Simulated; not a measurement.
## Fe(100) / 5 layers MgO / Fe(100): current against voltage

Aim: the current through Fe(100) / 5 layers MgO / Fe(100) against voltage, with the density solved under bias.

Main program and level: unnamed code; plane-wave DFT, PBE+D3(BJ), PAW files, collinear spin; relaxation of a short slab with its lowest layers held; PAW set soft_1, in the first sound run; inputs show where later runs differ.

**1. The starting structure**

The cell holds 18 atoms: 8 Fe, 5 O and 5 Mg. Cell: a = 2.866 Å, b = 2.866 Å, c = 36.595 Å, α = 90.0°, β = 90.0°, γ = 90.0°. It derives from MgO and Fe. Vacuum lies along c.

**2. Relaxation of a short slab**

The distances at the junction aren't known in advance. A short slab of four layers a side finds them cheaply; its lowest layers are held. D3(BJ) dispersion is added in case the barrier binds weakly; it also acts between the metal's atoms, where it tends to overbind.

input.yaml reads:

```yaml
crystal:
  lattice:
    - [2.8665, 0.0, 0.0]
    - [0.0, 2.8665, 0.0]
    - [0.0, 0.0, 36.594616142]
  atoms:
    - { symbol: Fe, position: [0.5, 0.5, 0.1639585445], spin: 3.0 }
    - { symbol: Fe, position: [0.0, 0.0, 0.2031241418], spin: 3.0 }
    - { symbol: Fe, position: [0.5, 0.5, 0.2422897392], spin: 3.0 }
    - { symbol: Fe, position: [0.0, 0.0, 0.2814553365], spin: 3.0 }
    - { symbol: O, position: [0.0, 0.0, 0.3394209919] }
    - { symbol: Mg, position: [0.5, 0.5, 0.3394209919] }
    - { symbol: O, position: [0.5, 0.5, 0.3992156779] }
    - { symbol: Mg, position: [0.0, 0.0, 0.3992156779] }
    - { symbol: O, position: [0.0, 0.0, 0.4590103639] }
    - { symbol: Mg, position: [0.5, 0.5, 0.4590103639] }
    - { symbol: O, position: [0.5, 0.5, 0.5188050498] }
    - { symbol: Mg, position: [0.0, 0.0, 0.5188050498] }
    - { symbol: O, position: [0.0, 0.0, 0.5785997358] }
    - { symbol: Mg, position: [0.5, 0.5, 0.5785997358] }
    - { symbol: Fe, position: [0.0, 0.0, 0.6365653912], spin: 3.0 }
    - { symbol: Fe, position: [0.5, 0.5, 0.6757309886], spin: 3.0 }
    - { symbol: Fe, position: [0.0, 0.0, 0.7148965859], spin: 3.0 }
    - { symbol: Fe, position: [0.5, 0.5, 0.7540621832], spin: 3.0 }
magnetization:
  spin_polarized: true
kpoints:
  mp_grid: { grid: [9, 9, 1] }
hamiltonian:
  xc: pbe
  dispersion: d3bj
  pseudopotentials: { kind: paw, paw: { folder: soft_1 } }
scf:
  occupations: { method: fermi_dirac, width: 0.1 }
relax:
  f_tol: 0.03
  max_steps: 80
  constraints: [{ sites: [0, 1] }]
output:
  write_potential: true
  write_density: true
  volumetric_format: npy
```

The run is started by

```console
$ dft run input.yaml --threads 4 --pin off --max-ram 15360MiB --backend cpu --events-out ev --progress --plain --runs-dir out
```

Numbers of over 12 decimals in the logs are rounded to 6 here.

The program printed:

```text
Warning: crystal.symmetry: narrowed to the stabiliser of the relax constraints — unitary ops 16 → 8; lowered at sites 0, 1, 16, 17 (the operations that carried what is held of a site onto what its image site leaves free; the constrained walk keeps no symmetry that its constraints do not admit)
Engine: dft, aarch64-unknown-linux-gnu
Pseudopotentials: kind: paw
Pseudopotential: Fe, paw, valence charge 16, recommended cutoff 420 eV (normal), soft_1/Fe.paw
Pseudopotential: O, paw, valence charge 6, recommended cutoff 420 eV (normal), soft_1/O.paw
Pseudopotential: Mg, paw, valence charge 10, recommended cutoff 420 eV (normal), soft_1/Mg.paw
Functional definition: PBE
  parameter kappa = 0.804
  parameter beta = 0.066725
  exchange = pbe_x(kappa = kappa, mu = beta*pi^2/3)
  correlation = pbe_c(beta = beta)
Crystal: 18 atoms, lattice volume = 300.691 Å³
Basis set: ecut = 420 eV, 5879 PW (Γ), exchange–correlation on 40×40×500 points (8 copies of the dense FFT grid, shifted against one another)
Bands: 140, of which v1, the nominal top of the filled ones, is band 104 counted from 1 (103 counted from 0)
Symmetry: 8 space group operations
k-points: 15 of 81
Non-local potential: Fe, projectors of the file, l = 0: 3, l = 1: 2, l = 2: 3, l = 3: 1
Non-local potential: O, projectors of the file, l = 0: 2, l = 1: 2, l = 2: 1
Non-local potential: Mg, projectors of the file, l = 0: 3, l = 1: 2, l = 2: 1
PAW form: soft (Blöchl's): semilocal exchange-correlation on the pseudo side does not see the compensation charge
PAW one-centre angular grid: Fe, 590 points (default); XC on 64 Gauss nodes
PAW one-centre angular grid: O, 110 points (default); XC on 64 Gauss nodes
PAW one-centre angular grid: Mg, 110 points (default); XC on 64 Gauss nodes
Initial density: superposition of atomic densities (neutral atoms: chi_scale 0, normalization atom)
Starting moments: Σ|m| = 24 μB on 8 of 18 sites
Initial wavefunctions: pseudopotential atomic-orbital guess
Functional: x = pbe(κ = 0.804, μ = 0.219515), c = pbe(β = 0.066725)
SCF iter   1: F=—  HF=-48319.852248 eV  |F-HF|=—  |Δ(HF+E_count)|=         —  Δρ=5.78e-2 (↑4.95e-2 ↓5.78e-2)  dr2=4.33e1  dr2_m=8.53e-1  M=22.724 μB ∫|m|=23.049 μB  β_m=0.30  ethr=3.10e-3  ⟨swp⟩=8.5  Hψ=18743  notcnv=0  defer=213
Mixer restart at iter 1: flushing history
preconditioner: auto → LDOS  [metal: Δε(μ)=0.039 eV  Ē_g=10.704 eV  σ=0.100 eV  W_gap=0.10  n_scr=88 (ndim 8)  ℏωp=21.8 eV  f_vac=0.329  D(μ)=11.00/eV (n_scr^D=88)]
spin=Collinear: LDOS preconditioning applied to the charge; magnetization (m = ρ↑ − ρ↓) channel mixes plain (no charge-response kernel on spin).
SCF iter   2: F=—  HF=-48311.575459 eV  |F-HF|=—  |Δ(HF+E_count)|=    8.28e0  Δρ=2.48e-2 (↑1.94e-2 ↓2.48e-2)  dr2=8.13e0  dr2_m=4.76e-1  M=22.687 μB ∫|m|=23.174 μB  β_m=0.36  ethr=3.10e-3  ⟨swp⟩=2.9  Hψ=7517  notcnv=0  defer=466
SCF iter   3: F=—  HF=-48313.007033 eV  |F-HF|=—  |Δ(HF+E_count)|=    1.43e0  Δρ=1.21e-2 (↑8.71e-3 ↓1.21e-2)  dr2=1.35e0  dr2_m=1.19e-1  M=22.345 μB ∫|m|=23.038 μB  β_m=0.46  ethr=3.10e-3  ⟨swp⟩=2.3  Hψ=6621  notcnv=0  defer=468
SCF iter   4: F=—  HF=-48314.103130 eV  |F-HF|=—  |Δ(HF+E_count)|=    1.10e0  Δρ=4.19e-3 (↑3.89e-3 ↓4.19e-3)  dr2=2.30e-1  dr2_m=2.16e-2  M=21.956 μB ∫|m|=22.852 μB  β_m=0.59  ethr=6.51e-4  ⟨swp⟩=2.2  Hψ=6092  notcnv=0  defer=466
SCF iter   5: F=—  HF=-48314.428097 eV  |F-HF|=—  |Δ(HF+E_count)|=         —  Δρ=5.28e-3 (↑5.28e-3 ↓3.21e-3)  dr2=4.35e-2  dr2_m=4.26e-2  M=21.494 μB ∫|m|=22.504 μB  β_m=0.59  ethr=1.10e-4  ⟨swp⟩=2.2  Hψ=7170  notcnv=0  defer=475
SCF iter   6: F=—  HF=-48314.427164 eV  |F-HF|=—  |Δ(HF+E_count)|=   9.33e-4  Δρ=2.05e-3 (↑1.07e-3 ↓2.05e-3)  dr2=8.64e-3  dr2_m=4.98e-3  M=21.464 μB ∫|m|=22.507 μB  β_m=0.68  ethr=2.09e-5  ⟨swp⟩=2.3  Hψ=7136  notcnv=0  defer=467
SCF iter   7: F=—  HF=-48314.430121 eV  |F-HF|=—  |Δ(HF+E_count)|=   2.96e-3  Δρ=1.86e-3 (↑1.86e-3 ↓8.55e-4)  dr2=9.97e-3  dr2_m=2.74e-3  M=21.430 μB ∫|m|=22.468 μB  β_m=0.57  ethr=4.15e-6  ⟨swp⟩=2.9  Hψ=8459  notcnv=0  defer=467
SCF iter   8: F=—  HF=-48314.426583 eV  |F-HF|=—  |Δ(HF+E_count)|=   3.54e-3  Δρ=2.37e-4 (↑2.37e-4 ↓2.16e-4)  dr2=1.67e-4  dr2_m=1.13e-4  M=21.433 μB ∫|m|=22.474 μB  β_m=0.79  ethr=4.15e-6  ⟨swp⟩=2.0  Hψ=6866  notcnv=0  defer=469
SCF iter   9: F=—  HF=-48314.426643 eV  |F-HF|=—  |Δ(HF+E_count)|=   6.07e-5  Δρ=1.78e-4 (↑1.78e-4 ↓1.17e-4)  dr2=2.32e-4  dr2_m=1.06e-5  M=21.433 μB ∫|m|=22.472 μB  β_m=0.61  ethr=8.02e-8  ⟨swp⟩=3.0  Hψ=8756  notcnv=0  defer=469
SCF iter  10: F=—  HF=-48314.426592 eV  |F-HF|=—  |Δ(HF+E_count)|=   5.10e-5  Δρ=4.58e-5 (↑4.56e-5 ↓4.58e-5)  dr2=1.39e-5  dr2_m=3.26e-6  M=21.434 μB ∫|m|=22.472 μB  β_m=0.62  ethr=8.02e-8  ⟨swp⟩=2.0  Hψ=6487  notcnv=0  defer=469
SCF iter  11: F=—  HF=-48314.426593 eV  |F-HF|=—  |Δ(HF+E_count)|=   3.12e-7  Δρ=4.54e-5 (↑1.74e-5 ↓4.54e-5)  dr2=5.31e-5  dr2_m=1.43e-6  M=21.434 μB ∫|m|=22.472 μB  β_m=0.69  ethr=6.68e-9  ⟨swp⟩=2.1  Hψ=5751  notcnv=0  defer=469
SCF iter  12: F=-48314.426593 eV  HF=-48314.426593 eV  |F-HF|=4.36e-7  |Δ(HF+E_count)|=   9.35e-7  Δρ=1.27e-5 (↑8.71e-6 ↓1.27e-5)  dr2=8.19e-7  dr2_m=1.34e-7  M=21.434 μB ∫|m|=22.472 μB  ethr=6.68e-9  ⟨swp⟩=10.5  Hψ=30664  notcnv=0
WARN: dispersion: an atom stands within reach of a switch of its C6 between two reference coordination numbers of its element: through that C6 alone, e_disp changes by 0.025 eV or more while the distances to its neighbours run over a stretch of 0.05 Å that contains this geometry (sites counted from 0 in the run's list of atoms or, in a supercell that it derives, in that cell's: here a list of 18) — site 0 (Fe): coordination number 5.414 (about 4.92 to 5.90 with every neighbour 0.05 Å farther or nearer), switch near 5.393 between the references 9.138 (weight 0.77) and 1.648 (weight 0.23), e_disp changing by some 0.15 eV; [rest of the remark cut]
SCF 1 converged in 12 iterations: F = -48314.426593 eV  dr2 = 8.19e-7
  greatest PAW one-centre occupation: 1.001 electrons in one spin orbital (limit 2), on the Fe atom at site 14 (counted from 0), in its partial waves of l = 1
relax step   1: F+E_penalty+E_count = -48314.42659302 eV  Δ(F+E_penalty+E_count) = +0.000e0 eV  max|allowed force component| = 4.567e0 eV/Å  Δτ_max = 0.0000 Å  (12 SCF iters, dr2 threshold 2.25e-5 eV, accepted)
Initial density: handed on by an earlier stage of this run
Starting moments: Σ|m| = 24 μB on 8 of 18 sites; this step starts from the density that it was given
Initial wavefunctions: those handed on with the density
iter 1 solved again at ethr=4.83e-4 eV; its pass at ethr=3.10e-3 eV (dr2=1.01e0 eV) is discarded
[...]
iter 1 solved again at ethr=8.65e-12 eV; its pass at ethr=3.10e-3 eV (dr2=1.80e-8 eV) is discarded
SCF iter   1: F=—  HF=-48314.770359 eV  |F-HF|=—  |Δ(HF+E_count)|=         —  Δρ=2.58e-6 (↑2.58e-6 ↓1.35e-6)  dr2=1.81e-8  dr2_m=8.17e-9  M=21.128 μB ∫|m|=22.153 μB  β_m=0.65  ethr=8.65e-12  ⟨swp⟩=1.2  Hψ=9910  notcnv=0  defer=497
preconditioner: auto → LDOS  [metal: Δε(μ)=0.012 eV  Ē_g=9.774 eV  σ=0.100 eV  W_gap=0.03  n_scr=22 (ndim 8)  ℏωp=21.8 eV  f_vac=0.345  D(μ)=11.59/eV (n_scr^D=98)]
spin=Collinear: LDOS preconditioning applied to the charge; magnetization (m = ρ↑ − ρ↓) channel mixes plain (no charge-response kernel on spin).
SCF iter   2: F=—  HF=-48314.770359 eV  |F-HF|=—  |Δ(HF+E_count)|=   1.20e-8  Δρ=4.21e-6 (↑1.60e-6 ↓4.21e-6)  dr2=2.34e-7  dr2_m=1.20e-8  M=21.128 μB ∫|m|=22.153 μB  β_m=0.53  ethr=8.65e-12  ⟨swp⟩=2.1  Hψ=7390  notcnv=0  defer=497
SCF iter   3: F=-48314.770359 eV  HF=-48314.770359 eV  |F-HF|=1.91e-8  |Δ(HF+E_count)|=   2.31e-9  Δρ=1.98e-6 (↑8.20e-7 ↓1.98e-6)  dr2=2.21e-8  dr2_m=4.23e-9  M=21.128 μB ∫|m|=22.153 μB  ethr=8.65e-12  ⟨swp⟩=7.0  Hψ=24612  notcnv=0
WARN: dispersion: an atom stands within reach of a switch of its C6 between two reference coordination numbers of its element: through that C6 alone, e_disp changes by 0.025 eV or more while the distances to its neighbours run over a stretch of 0.05 Å that contains this geometry (sites counted from 0 in the run's list of atoms or, in a supercell that it derives, in that cell's: here a list of 18) — site 0 (Fe): coordination number 5.338 (about 4.86 to 5.82 with every neighbour 0.05 Å farther or nearer), switch near 5.393 between the references 1.648 (weight 0.96) and 9.138 (weight 0.04), e_disp changing by some 0.15 eV; [rest of the remark cut]
SCF 18 converged in 3 iterations: F = -48314.770359 eV  dr2 = 2.21e-8
relax step  18: F+E_penalty+E_count = -48314.77035893 eV  Δ(F+E_penalty+E_count) = -1.858e-7 eV  max|allowed force component| = 2.856e-2 eV/Å  Δτ_max = 0.0000 Å  (3 SCF iters, accepted)
NSCF: frozen V_eff on 15 k-points
the band table was solved once a step of the walk had ended and its energy, with any forces and stress, was formed, with the checks that follow a solve (21545 applications of the Hamiltonian). They found nothing against the state; the energy, forces and stress were not computed again (output.eigenvalues in the input reference)
WARN: The output density's exchange-correlation potential varies sharply where the density is thin. Do not read a vacuum level from v_tot or v_xc, or from such a field of the output density. On a cell that repeats whose density bears no net charge and no dipole along the vacuum's axis use v_es (v_loc + v_h of the components); under efield.dipole_correction with no amplitude use v_es + v_field, which holds any externa [...]
an SCF from antiferromagnetic starting moments (-3.03, -3.00, -3.00, -3.00, 0.00, 0.00, 0.00, 0.00, 0.00, 0.00, 0.00, 0.00, 0.00, 0.00, 3.00, 3.00, 3.00, 3.03 Bohr magnetons, atom by atom) was not made, so that it is not known whether that order lies lower: the deck asks for what bars it, or types moments that do (magnetization.spin_polarized, in the input reference, names some of the keys), or the run goes by scf.lower_state_search: light, the default, which as a rule tries one only behind a close that has lost an order of both signs, or on which an open d or half-filled 4f shell of a PAW file has lost a moment that was set nearer to Hund's than to what is left; [rest of the remark cut]
SCF converged after 3 iterations
Magnetization: 21.1279 μB (114.5640 up, 93.4360 down)
Absolute magnetization: 22.1527 μB (∫|ρ↑−ρ↓|, with the PAW one-centre terms)
Spin contamination: 0.4166 ħ² per cell (⟨S²⟩ above its minimum at these occupations)
Per-site moments (μB) at R_I (Å): [(2.958040, 1.024016), (2.490758, 1.024016), (2.438710, 0.991585), (2.521226, 0.874058), (0.027465, 0.836651), (-0.00425139, 0.836651), (0.00067697, 0.836113), (0.000608412, 0.836113), (-7.94689115641841e-5, 0.836105), (2.1558258315198766e-5, 0.836105), (0.000677016, 0.836116), (0.000600294, 0.836116), (0.027426, 0.836624), (-0.00425877, 0.836624), (2.525386, 0.873378), (2.434315, 0.993451), (2.486466, 1.027196), (2.966175, 1.027196)]
Free energy (F): -48314.770359 eV
Harris-Foulkes:  -48314.770359 eV  (|F-HF|=1.91e-8)
Internal energy: -48314.398747 eV  (E = F + TS)
E sigma→0 (E₀):  -48314.584553 eV
Entropy (-TS):   -0.371612 eV (-20.645 meV/atom)
Fermi energy:    7.744109 eV
--- Per-component energies (eV) ---
  E_band       = -4835.513034
  E_kinetic    = 3854.372806
  E_local      = -360195.858640  (includes V_loc(G=0)·N_el)
  E_nonlocal   = 3571.457691
  E_hartree    = 176376.608173
  E_xc         = -1380.850036
  E_vxc        = -1771.532849  (∫ρ·V_xc dr)
  E_paw        = -13383.487662  (= ΣΔE_a)
  E_vpaw       = -3047.146044  (= ΣTr[D̂ρ^β])
  E_aug_tail   = -0.004660  (compensation charges beyond the density's cutoff)
  E_ewald      = 142848.827782
  E_disp       = -5.464202  (pairwise vdW)
  E_smearing   = -0.371612  (= −TS)
  E_closure    = 0.000000  (closes the sum)
  Σ components = -48314.770359   (vs F -48314.770359, Δ=0.00e0)
--- Forces (eV/Å), atoms counted from 1 ---
  atom   1  Fe     0.00000000     0.00000000    -0.43865426
  atom   2  Fe     0.00000000     0.00000000     0.43314787
  atom   3  Fe    -0.00000000     0.00000000     0.00474555
  atom   4  Fe    -0.00000000     0.00000000     0.00068639
  atom   5  O     -0.00000000     0.00000000    -0.00352153
  atom   6  Mg    -0.00000000     0.00000000     0.00443389
  atom   7  O      0.00000000     0.00000000     0.00002834
  atom   8  Mg     0.00000000     0.00000000    -0.00026725
  atom   9  O     -0.00000000     0.00000000    -0.00036149
  atom  10  Mg    -0.00000000     0.00000000     0.00038616
  atom  11  O      0.00000000     0.00000000    -0.00049695
  atom  12  Mg     0.00000000     0.00000000     0.00068739
  atom  13  O      0.00000000     0.00000000     0.00142935
  atom  14  Mg     0.00000000     0.00000000    -0.00170471
  atom  15  Fe    -0.00000000     0.00000000     0.00470452
  atom  16  Fe     0.00000000     0.00000000     0.01571322
  atom  17  Fe    -0.00000000     0.00000000     0.00765568
  atom  18  Fe     0.00000000     0.00000000    -0.02856089
  max |Σ_I F_I| component: 5.13e-5 eV/Å
--- Band table (eV; the first three rows and the last of 30) ---
  k-point 0 ↑: bands = [... 100 lower, 6.0062, 6.0062, 6.0254, 6.0254, 6.2062, 6.2110, 6.7202, 6.7623, ... 32 higher]
  k-point 1 ↑: bands = [... 100 lower, 6.0608, 6.0798, 6.2787, 6.2802, 6.2842, 6.3000, 6.5737, 6.6073, ... 32 higher]
  k-point 2 ↑: bands = [... 100 lower, 6.1454, 6.1663, 6.3140, 6.3344, 6.4213, 6.4600, 6.5319, 6.5555, ... 32 higher]
  k-point 14 ↓: bands = [... 100 lower, 9.2817, 9.3024, 9.5519, 9.5547, 9.5863, 9.5890, 9.6412, 9.6547, ... 32 higher]
--- Relaxed structure (18 steps of the walk, 14 accepted, 0 SCFs on fresh bases) ---
  F+E_penalty+E_count = -48314.77035893 eV   max|allowed force component| = 2.856e-2 eV/Å
  atoms:
    - { symbol: Fe, position: [0.5, 0.5, 0.163959] }
    - { symbol: Fe, position: [0.0, 0.0, 0.203124] }
    - { symbol: Fe, position: [0.5, 0.5, 0.243995] }
    - { symbol: Fe, position: [0, 0.0, 0.279309] }
    - { symbol: O, position: [0, 0.0, 0.337212] }
    - { symbol: Mg, position: [0.5, 0.5, 0.335210] }
    - { symbol: O, position: [0.5, 0.5, 0.395328] }
    - { symbol: Mg, position: [0, 0.0, 0.395571] }
    - { symbol: O, position: [0, 0.0, 0.454348] }
    - { symbol: Mg, position: [0.5, 0.5, 0.454326] }
    - { symbol: O, position: [0.5, 0.5, 0.513368] }
    - { symbol: Mg, position: [0, 0.0, 0.513083] }
    - { symbol: O, position: [0, 0.0, 0.571479] }
    - { symbol: Mg, position: [0.5, 0.5, 0.573431] }
    - { symbol: Fe, position: [0, 0.0, 0.629336] }
    - { symbol: Fe, position: [0.5, 0.5, 0.664880] }
    - { symbol: Fe, position: [0, 0.0, 0.705013] }
    - { symbol: Fe, position: [0.5, 0.5, 0.744543] }
```

Wall time 15 min (4 threads of Arm Neoverse V1, shared host); peak memory 1.7 GiB.

The steps of the relaxation:

```tsv
step	energy less that of the first step (eV)	largest force component (eV/Å)
1	0.0000	4.5673
2	-0.0583	1.2887
3	-0.1590	1.1246
4	-0.3054	2.2361
5	-0.2576	0.9079
6	-0.2979	0.7228
7	-0.3116	0.6073
8	-0.3217	0.5462
9	-0.3338	0.2799
10	-0.3367	0.2300
11	-0.3137	0.7984
12	-0.3402	0.5325
13	-0.3365	1.5535
14	-0.3427	0.3731
15	-0.3430	0.4959
16	-0.3437	0.1204
17	-0.3438	0.0285
18	-0.3438	0.0286
```

Relaxation steps 5, 6, 11, 13 were tried and not accepted.

The atoms that moved most (Å):

```tsv
atom	dx	dy	dz	length
Fe16	0.000	0.000	-0.397	0.397
Fe17	0.000	0.000	-0.362	0.362
Fe18	0.000	0.000	-0.348	0.348
Fe15	0.000	0.000	-0.265	0.265
O13	0.000	0.000	-0.261	0.261
Mg12	0.000	0.000	-0.209	0.209
O11	0.000	0.000	-0.199	0.199
Mg14	0.000	0.000	-0.189	0.189
```

Numbers from this step:

```
free energy             : -48314.7704 eV
energy at zero smearing : -48314.5846 eV
Fermi energy            : 7.744 eV
magnetization           : 21.13 μB
absolute magnetization  : 22.15 μB
```

The largest force component on a free atom ends at 0.029 eV/Å, under the tolerance of 0.03, after 18 steps.

(Continued in part 2 of 3.)

[Logs are printed without paths, hosts, clocks, repeated set-up lines and the standing remarks that a program may print on its own settings, such as how far it seeks lower states.]

[Hosts, paths, dates, database ids (printed as entryN), source tags and the programs' standing remarks are cut or masked in the printed files.]
